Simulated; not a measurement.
**Bi on Au(111), bridge start, 2x2 cell: photoemission fingerprints**

Wanted: core-level shifts and unfolded surface bands for Bi on Au(111), bridge start, 2x2 cell.

Method: DFT, PBE, plane-wave PAW, scalar-relativistic; PAW set soft_1, in the first sound run; inputs show where later runs differ.

This is a report of a sequence of runs, with most program output left out.

**1. Set-up**

The cell holds 4 atoms: 4 Au. Cell: a = 2.942 Å, b = 2.942 Å, c = 22.205 Å, α = 90.0°, β = 90.0°, γ = 60.0°. It derives from Au. Vacuum lies along c.

**2. The clean face**

The clean face is the reference for what the added atoms change.

File input.yaml:

```yaml
crystal:
  lattice:
    - [2.9415642097, 0.0, 0.0]
    - [1.4707821049, 2.5474693325, 0.0]
    - [0.0, 0.0, 22.2053313595]
  atoms:
    - { symbol: Au, position: [0.0, 0.0, 0.662243275] }
    - { symbol: Au, position: [0.666666667, 0.666666667, 0.554081092] }
    - { symbol: Au, position: [0.333333333, 0.333333333, 0.445918908] }
    - { symbol: Au, position: [0.0, 0.0, 0.337756725] }
kpoints:
  mp_grid: { grid: [18, 18, 1] }
scf:
  occupations: { method: fermi_dirac, width: 0.05 }
  n_extra_bands: 12
hamiltonian:
  xc: pbe
  pseudopotentials: { kind: paw, paw: { folder: soft_1 } }
output:
  forces: true
  write_potential: true
  volumetric_format: []
  dos:
    projected: true
    de: 0.05
    e_range: [-30, 12]
    method: { smearing: { sigma: 0.1, scheme: gaussian } }
efield:
  axis: 3
  dipole_correction: true
relax:
  f_tol: 0.03
  max_steps: 50
  constraints: [{ sites: [2, 3] }]
```

Started as:

```sh
$ dft run input.yaml --threads 8 --pin off --max-ram 40960MiB --backend cuda --events-out ev --progress --plain --runs-dir out
```

It took 3.9 s on 1 × NVIDIA GB200 with 8 threads of Arm Neoverse V2, shared host; peak memory 1.2 GiB.

Step by step:

```
step  energy less that of the first step (eV)  largest force component (eV/Å)
   1                                   0.0000                          0.1497
   2                                   0.0010                          0.1870
   3                                  -0.0017                          0.0033
```

Relaxation step 2 was tried and not accepted.

The run keeps the 6 symmetry operations that it works with, so distortions that break them were not tested.

The atoms that moved most (Å):

| atom | dx | dy | dz | length |
| --- | --- | --- | --- | --- |
| Au2 | 0.000 | 0.000 | -0.023 | 0.023 |

The relaxed structure:

```xyz
4
Lattice="2.9416 0.0000 0.0000 1.4708 2.5475 0.0000 0.0000 0.0000 22.2053" Properties=species:S:1:pos:R:3
Au    0.0000    0.0000   14.7047
Au    2.9416    1.6983   12.2808
Au    1.4708    0.8492    9.9018
Au    0.0000    0.0000    7.5000
```

This step gave:

```
free energy                                    : -52604.1690 eV
energy at zero smearing                        : -52604.1611 eV
smearing term TS                               : 0.01579 eV
Fermi energy                                   : 5.218 eV
symmetry operations                            : 6
zero of energy                                 : Fermi level
share of occupied states in no projected shell : 0.0117 of the occupied states in the window
DOS at the Fermi level                         : 2.047 states/eV/cell
work function, upper face                      : 5.263 eV
work function, lower face                      : 5.250 eV
```

The planar mean, electrostatic potential oscillates, so the rows of the table below give means over windows of 1 Å about each position, cut where the curve ends. Its maxima inside the range that stand out by 2 % of the span (Å: eV): 8.7: 1.02, 11.1: 0.831, 13.5: 1.18. Its minima: 7.5: -15.4, 9.9: -15.7, 12.3: -15.7, 14.7: -15.4.

From the Fermi level. Table of planar mean, electrostatic potential by z; means over each step:

z (Å), planar mean, electrostatic potential (eV) and a bar from the least value:
```
        0        5.3 ##############################
        1        5.3 ##############################
        2        5.2 ##############################
        3        5.2 ##############################
        4        5.2 ##############################
        5        5.2 ##############################
        6        3.9 ############################
        7       -8.7 ########
        8       -8.9 #######
        9       -3.2 ################
       10      -13.6 
       11       -1.7 ###################
       12      -12.1 ##
       13       -5.7 ############
       14       -5.7 #############
       15      -11.6 ###
       16        2.8 ##########################
       17        5.1 ##############################
       18        5.3 ##############################
       19        5.3 ##############################
       20        5.3 ##############################
       21        5.3 ##############################
       22        5.3 ##############################
```

The spectra weight each projected shell by its atomic cross section (Dirac–Hartree–Slater) and angular factor, for unpolarised light with the analyser at 45° from the beam. Broadening, on top of any smearing of the DOS itself: a Gaussian of 0.45 eV and a Lorentzian of 0.2 eV plus 0.08 times the binding energy (full widths), Fermi edge at 300 K. Each atom is damped by exp[−depth/(λ cos θ)], θ = 45° from the normal, λ from the universal curve. Curves are cut 10 eV under the photon energy, above any shell that the free atom's threshold puts out of reach, or at the lower edge of the window: 10.5 eV at 21.2 eV, 10.5 eV at 100 eV, 10.5 eV at 150 eV, 10.5 eV at 1486.7 eV and 10.5 eV at 8047.8 eV. Dipole terms alone, which is rough above 3 keV; no background, satellites or final-state effects.

Share of each shell in the spectrum's area (%), by photon energy:

| shell | 21.2 eV | 100 eV | 150 eV | 1486.7 eV | 8047.8 eV |
| --- | --- | --- | --- | --- | --- |
| Au 6s | 0.3 | 0.6 | 2.6 | 1.1 | 3.6 |
| Au 5d | 99.7 | 99.4 | 97.3 | 98.8 | 96.3 |

At the Fermi level the DOS is 2.05 states/eV a cell.

**3. Relaxation**

System of this step: BiAu16. The cell holds 17 atoms: 1 Bi and 16 Au. Its edges and angles: a = 5.883 Å, b = 5.883 Å, c = 24.355 Å, α = 90.0°, β = 90.0°, γ = 60.0°. It derives from Au. How the cell was made: adsorbate; added: Bi; site: bridge; coverage 0.25 monolayer; cell: 2x2; on one face. Regions: ad, 1 atom (1 Bi); L1, 4 atoms (4 Au); L2, 4 atoms (4 Au); L3, 4 atoms (4 Au); rest, 4 atoms (4 Au). Vacuum lies along c.

Levels and vacuum steps follow bond lengths, so the atoms are relaxed first. 8 atoms are held to stand for the bulk. A dipole correction cancels the field between unlike faces.

File input.yaml:

```yaml
crystal:
  lattice:
    - [5.8831284195, 0.0, 0.0]
    - [2.9415642097, 5.094938665, 0.0]
    - [0.0, 0.0, 24.3553313595]
  atoms:
    - { symbol: Bi, position: [0.251273547, 0.0, 0.692059209] }
    - { symbol: Au, position: [0.0, 0.0, 0.603782849] }
    - { symbol: Au, position: [0.5, 0.0, 0.603782849] }
    - { symbol: Au, position: [0.0, 0.5, 0.603782849] }
    - { symbol: Au, position: [0.5, 0.5, 0.603782849] }
    - { symbol: Au, position: [0.833333333, 0.333333333, 0.50516883] }
    - { symbol: Au, position: [0.333333333, 0.333333333, 0.50516883] }
    - { symbol: Au, position: [0.833333333, 0.833333333, 0.50516883] }
    - { symbol: Au, position: [0.333333333, 0.833333333, 0.50516883] }
    - { symbol: Au, position: [0.166666667, 0.166666667, 0.40655481] }
    - { symbol: Au, position: [0.666666667, 0.166666667, 0.40655481] }
    - { symbol: Au, position: [0.166666667, 0.666666667, 0.40655481] }
    - { symbol: Au, position: [0.666666667, 0.666666667, 0.40655481] }
    - { symbol: Au, position: [0.0, 0.0, 0.307940791] }
    - { symbol: Au, position: [0.5, 0.0, 0.307940791] }
    - { symbol: Au, position: [0.0, 0.5, 0.307940791] }
    - { symbol: Au, position: [0.5, 0.5, 0.307940791] }
kpoints:
  mp_grid: { grid: [6, 6, 1] }
scf:
  occupations: { method: fermi_dirac, width: 0.05 }
  n_extra_bands: 14
hamiltonian:
  xc: pbe
  pseudopotentials: { kind: paw, paw: { folder: soft_1 } }
output:
  forces: true
  write_potential: true
  volumetric_format: []
efield:
  axis: 3
  dipole_correction: true
relax:
  f_tol: 0.03
  max_steps: 45
  constraints: [{ sites: [9, 10, 11, 12, 13, 14, 15, 16] }]
```

Run time: 13 s. Hardware: 1 × NVIDIA GB200 with 8 threads; peak memory 1.6 GiB.

Relaxation path:

```csv
step,energy less that of the first step (eV),largest force component (eV/Å)
1,0.0000,1.2434
2,-0.0422,1.7271
3,-0.2412,0.3048
4,-0.3012,0.1897
5,-0.3434,0.1361
6,-0.3728,0.1093
7,-0.3844,0.0138
8,-0.3844,0.0143
9,-0.3848,0.0094
```

The atoms that moved most (Å):

```csv
atom,dx,dy,dz,length
Bi1,-0.007,0.846,-0.017,0.846
Au3,0.054,-0.045,0.024,0.074
Au2,-0.054,-0.045,0.024,0.074
Au4,0.000,0.052,0.019,0.056
Au6,0.001,-0.008,-0.019,0.020
Au7,-0.001,-0.008,-0.019,0.020
Au9,0.000,-0.006,-0.018,0.019
Au5,0.000,-0.014,0.009,0.017
```

This step gave:

- free energy: -222816.1175 eV
- energy at zero smearing: -222816.0922 eV
- smearing term TS: 0.05065 eV
- Fermi energy: 5.389 eV
- symmetry operations: 1
- work function, upper face: 3.979 eV
- work function, lower face: 5.218 eV

The relaxation ends 23 meV an atom lower, with a largest force component of 0.0094 eV/Å on the free atoms. Between step 2 and this run (17 atoms) the value for the work function, upper face moves from 5.26 eV to 3.98 eV (-24 %).

**4. Bands by layer**

This is the main run. States are solved along the surface zone's path and weighed by where they lie along the normal, since photoemission sees the top layers. The cell holds 4 small cells, so the bands are unfolded.

File input.yaml:

```yaml
crystal:
  lattice:
    - [5.8831284195, 0.0, 0.0]
    - [2.9415642097, 5.094938665, 0.0]
    - [0.0, 0.0, 24.3553313595]
  atoms:
    - { symbol: Bi, position: [0.1670100332, 0.1659905071, 0.6913579831] }
    - { symbol: Au, position: [-0.0048470463, -0.0087569047, 0.6047798782] }
    - { symbol: Au, position: [0.5136161245, -0.0087563789, 0.6047807229] }
    - { symbol: Au, position: [-0.0051248099, 0.5102622089, 0.6045604681] }
    - { symbol: Au, position: [0.5014078229, 0.4971989414, 0.6041393077] }
    - { symbol: Au, position: [0.8342308823, 0.331782864, 0.5043991807] }
    - { symbol: Au, position: [0.3339947417, 0.331782785, 0.5043992166] }
    - { symbol: Au, position: [0.8340412562, 0.8319261589, 0.5054576659] }
    - { symbol: Au, position: [0.3339613322, 0.8320863394, 0.5044421134] }
    - { symbol: Au, position: [0.166666667, 0.166666667, 0.40655481] }
    - { symbol: Au, position: [0.666666667, 0.166666667, 0.40655481] }
    - { symbol: Au, position: [0.166666667, 0.666666667, 0.40655481] }
    - { symbol: Au, position: [0.666666667, 0.666666667, 0.40655481] }
    - { symbol: Au, position: [0.0, 0.0, 0.307940791] }
    - { symbol: Au, position: [0.5, 0.0, 0.307940791] }
    - { symbol: Au, position: [0.0, 0.5, 0.307940791] }
    - { symbol: Au, position: [0.5, 0.5, 0.307940791] }
kpoints:
  mp_grid: { grid: [6, 6, 1] }
scf:
  occupations: { method: fermi_dirac, width: 0.05 }
  n_extra_bands: 20
hamiltonian:
  xc: pbe
  pseudopotentials: { kind: paw, paw: { folder: soft_1 } }
output:
  forces: true
  write_potential: true
  volumetric_format: []
  dos:
    projected:
      site_lists:
        adsorbate: [0]
        layer_1: [1, 2, 3, 4]
        layer_2: [5, 6, 7, 8]
        layer_3: [9, 10, 11, 12]
        other_layers: [13, 14, 15, 16]
    de: 0.05
    e_range: [-30, 12]
    method: { smearing: { sigma: 0.15, scheme: gaussian } }
  eigenstates:
    kpoints:
      - [0.33333333, -0.33333333, 0.0]
      - [0.25, -0.375, 0.0]
      - [0.16666667, -0.41666667, 0.0]
      - [0.08333333, -0.45833333, 0.0]
      - [0.0, 0.5, 0.0]
      - [-0.08333333, 0.45833333, 0.0]
      # [... 29 more points ...]
      - [0.25, 0.5, 0.0]
      - [0.29166667, -0.41666667, 0.0]
    e_range: [-8.0, 4.0]
    unfold:
      supercell_matrix: [[2, 0, 0], [0, 2, 0], [0, 0, 1]]
      layers:
        axis: 3
        edges: [0.143706, 0.431026, 0.431126, 0.569023, 0.569123, 0.855591]
efield:
  axis: 3
  dipole_correction: true
```

It took 5.6 s on 1 × NVIDIA GB200 with 8 threads; peak memory 3.4 GiB; 25 s of CPU time.

Numbers from this step:

- Fermi energy: 5.388 eV
- symmetry operations: 2
- share of occupied states in no projected shell: 0.0119 of the occupied states in the window
- DOS at the Fermi level: 6.085 states/eV/cell

A(k,E), total over k along the path and E. Zero: Fermi level.

Ten even steps from '_' (0.1 eV⁻¹) to '@' (10.3 eV⁻¹), each cell a mean:
```
::::______________________________________........____..::::
--..________________________________________________......--
__..________________________________________..____....::..__
__....________________________________________..::::::..____
____..________________________________________::::::..______
____..________________________________________......________
______..____________________________________..______________
______....______________________..________......____________
________....________..______..__________......______________
________..::....______......________......::----::..________
----------==--::::----------------::::::**########**====----
::::::::::--++++==--==========------++####==------====----::
==========----==++++++++****++++++++**++--::::::::--========
======------==++**++----------==**##++==----------::::--====
++============++**%%@@@@%%@@@@@@##**++====--::::::--======++
======++++++++==++++**##%%##****++====--------------::--====
******++++++++++--::__________..::--::::..........::--++****
======----------..________________::----::::::::::--========
____..::::::....::::__________..::::::::--==========--::____
__________..........::::::::::::__......::::::--::..________
____________....__..____....__....__..______________________
____________________..........____..________________________
```
Columns: k along the path (Å⁻¹) from 0 to 3.37; rows upwards: E (eV) from -7.7 to 3.39.

A(k,E), top over k along the path and E. Zero: Fermi level.

Ten even steps from '_' (0.01 eV⁻¹) to '@' (2.54 eV⁻¹), each cell a mean:
```
..::..____________....____________________..............::..
--....____........____________..__..________________..::..--
________________________________________..________..::....__
::::..______..______________________..______....::::....::::
____..____________________________________....::::::..______
__......________________________________..__..::....::::..__
..........__..____________________________..........______..
______--..______....__________........__......::::....______
________::..______......____....________......______________
________..::....______..::::________....__::::::..__________
......::::--::..........::....::::......++##******==::::....
----::..::--++==----====++++==------==####==----======------
==============**++++##******##**++**##++==::::::--==++----==
::::--------==++%%##----------++%%##++**==========----++--::
%%######++======++##@@@@@@@@@@@@****##++----::::--====++##%%
####****%%%%##******++******++++**++==----------------==####
====++++++++++==--..__________..::::::::::::....::::--++++==
::::::::::::::::..________________..::::::..::::::--==--::::
______..........::::__________..::::::::====++++++--::..____
______________......--::..::--::..................__________
__________________..__..::..__....__________________________
____________________..........______________________________
```
Columns: k along the path (Å⁻¹) from 0 to 3.37; rows upwards: E (eV) from -7.7 to 3.39.

A(k,E), middle over k along the path and E. Zero: Fermi level.

Values in eV⁻¹, 12 rows by 16 columns, each cell a mean:
```
0.89 0.21 0.16 0.08 0.13 0.03 0.01 0.01 0.05 0.11 0.05 0.32 0.26 0.24 0.40 0.83
0.27 0.19 0.15 0.11 0.09 0.07 0.02 0.03 0.12 0.07 0.16 0.16 0.24 0.40 0.72 0.42
0.10 0.28 0.15 0.14 0.13 0.14 0.06 0.10 0.14 0.10 0.13 0.15 0.58 0.71 0.26 0.04
0.03 0.28 0.19 0.17 0.16 0.12 0.18 0.16 0.09 0.20 0.15 0.18 0.38 0.22 0.04 0.03
0.04 0.09 0.38 0.18 0.16 0.22 0.12 0.17 0.23 0.13 0.20 0.33 0.27 0.09 0.06 0.04
0.78 0.78 0.89 0.71 0.56 0.58 0.67 0.61 0.58 0.59 0.69 1.55 1.55 1.22 0.84 0.77
1.04 1.01 0.97 1.32 1.15 1.30 1.64 1.53 1.15 1.28 1.77 1.00 0.75 1.02 1.16 1.06
0.89 0.92 1.01 1.26 1.84 1.56 1.01 1.18 1.86 1.80 1.18 0.97 0.88 0.90 0.95 0.88
1.48 1.42 1.35 1.32 1.77 2.23 2.55 2.46 1.97 1.42 1.19 1.04 1.05 1.07 1.16 1.43
1.99 1.97 1.71 1.40 0.60 0.13 0.09 0.10 0.22 0.86 0.94 0.67 0.52 0.79 1.69 2.02
0.11 0.17 0.56 0.60 0.46 0.50 0.42 0.45 0.52 0.51 0.91 1.32 1.45 1.22 0.45 0.11
0.03 0.03 0.04 0.30 0.40 0.30 0.36 0.34 0.29 0.52 0.21 0.06 0.06 0.05 0.03 0.03
```
Columns: k along the path (Å⁻¹) from 0 to 3.37; rows upwards: E (eV) from -7.7 to 3.39.

A(k,E), bottom over k along the path and E. Zero: Fermi level.

Ten even steps from '0' (0.01 eV⁻¹) to '9' (4.96 eV⁻¹), each cell a mean:
```
220000000000000000000011100122
210000000000000000000000001113
010000000000000000000010011210
001000000000000000000001222100
001000000000000000000002210000
000000000010000000000001100000
000100000001110000000010000000
000010000000000000000100000000
000011000010000000000110000000
000012110001110001111333310000
444334423334444333237766775544
222223564444444333576433344322
444433345555555565552222224434
555433456533333457643333222355
444455456899999986443222234444
333445544456765443332333322233
665544443100000122211111123566
333332231000000002333222333333
000121102200000121123333333100
000000010022222101112222210000
000000000100100110100000000000
000000000011111001000000000000
```
Columns: k along the path (Å⁻¹) from 0 to 3.37; rows upwards: E (eV) from -7.7 to 3.39.

Peaks of A(k,E) at the labelled points: for each region the eleven nearest the zero at most, each over 6 % of that point's highest, less those above the energy where the solved bands run out; weight and spread sum the levels within three half widths or 0.3 eV, so near peaks share levels. Peaks of the spectral function, the first 40 of 128 rows:

```csv
point,weight on,E (eV),A (1/eV),weight near the peak,rms spread of levels (eV)
K,total,-4.18,9.328,3.704,0.114
K,total,-3.64,8.933,2.154,0.045
K,total,-3.12,7.494,3.054,0.126
K,total,-2.9,5.938,3.663,0.189
K,total,-2.62,3.71,1.776,0.139
K,total,-2.08,9.965,3.23,0.077
K,total,0.3,0.755,0.26,0.109
K,total,1.56,1.057,0.403,0.121
K,total,1.8,0.9,0.403,0.121
K,total,2.76,7.882,2.919,0.091
K,total,3.24,3.799,0.864,0
K,top,-3.12,1.586,0.589,0.121
K,top,-2.96,1.089,0.61,0.148
K,top,-2.62,1.73,0.484,0.084
K,top,-2.32,0.817,0.421,0.143
K,top,-2.1,1.027,0.386,0.11
K,top,0.08,0.44,0.249,0.108
K,top,0.3,0.702,0.249,0.108
K,top,1.56,0.952,0.363,0.119
K,top,1.8,0.678,0.363,0.119
K,top,2.76,1.692,0.562,0.077
K,top,3.24,0.89,0.207,0
K,middle,-5.42,4.92,1.562,0.057
K,middle,-4.96,3.067,1.35,0.102
K,middle,-4.78,3.145,1.352,0.103
K,middle,-4.18,1.573,0.663,0.114
K,middle,-4.02,1.349,0.649,0.105
K,middle,-3.12,3.548,1.115,0.093
K,middle,-2.62,1.024,0.289,0.125
K,middle,-2.08,3.418,1.018,0.062
K,middle,2.78,3.703,1.198,0.076
K,middle,3.24,0.376,0.059,0
K,bottom,-5.42,3.349,1.096,0.071
K,bottom,-4.94,4.244,2.006,0.109
K,bottom,-4.76,4.568,2.002,0.115
K,bottom,-4.2,2.511,0.929,0.113
K,bottom,-3.64,8.089,1.982,0.009
K,bottom,-3.14,2.366,1.349,0.117
K,bottom,-2.9,3.844,1.442,0.14
K,bottom,-2.1,5.546,1.825,0.068
```

(Continued in part 2 of 2.)

[Logs are printed without paths, hosts, clocks, repeated set-up lines and the standing remarks that a program may print on its own settings, such as how far it seeks lower states.]

[Hosts, paths, dates, database ids (printed as entryN), source tags and the programs' standing remarks are cut or masked in the printed files.]

[Maps of the electrostatic potential energy from the program leave out the sawtooth potential of an applied field or a dipole correction, so their vacuum need not be flat; work functions include it.]
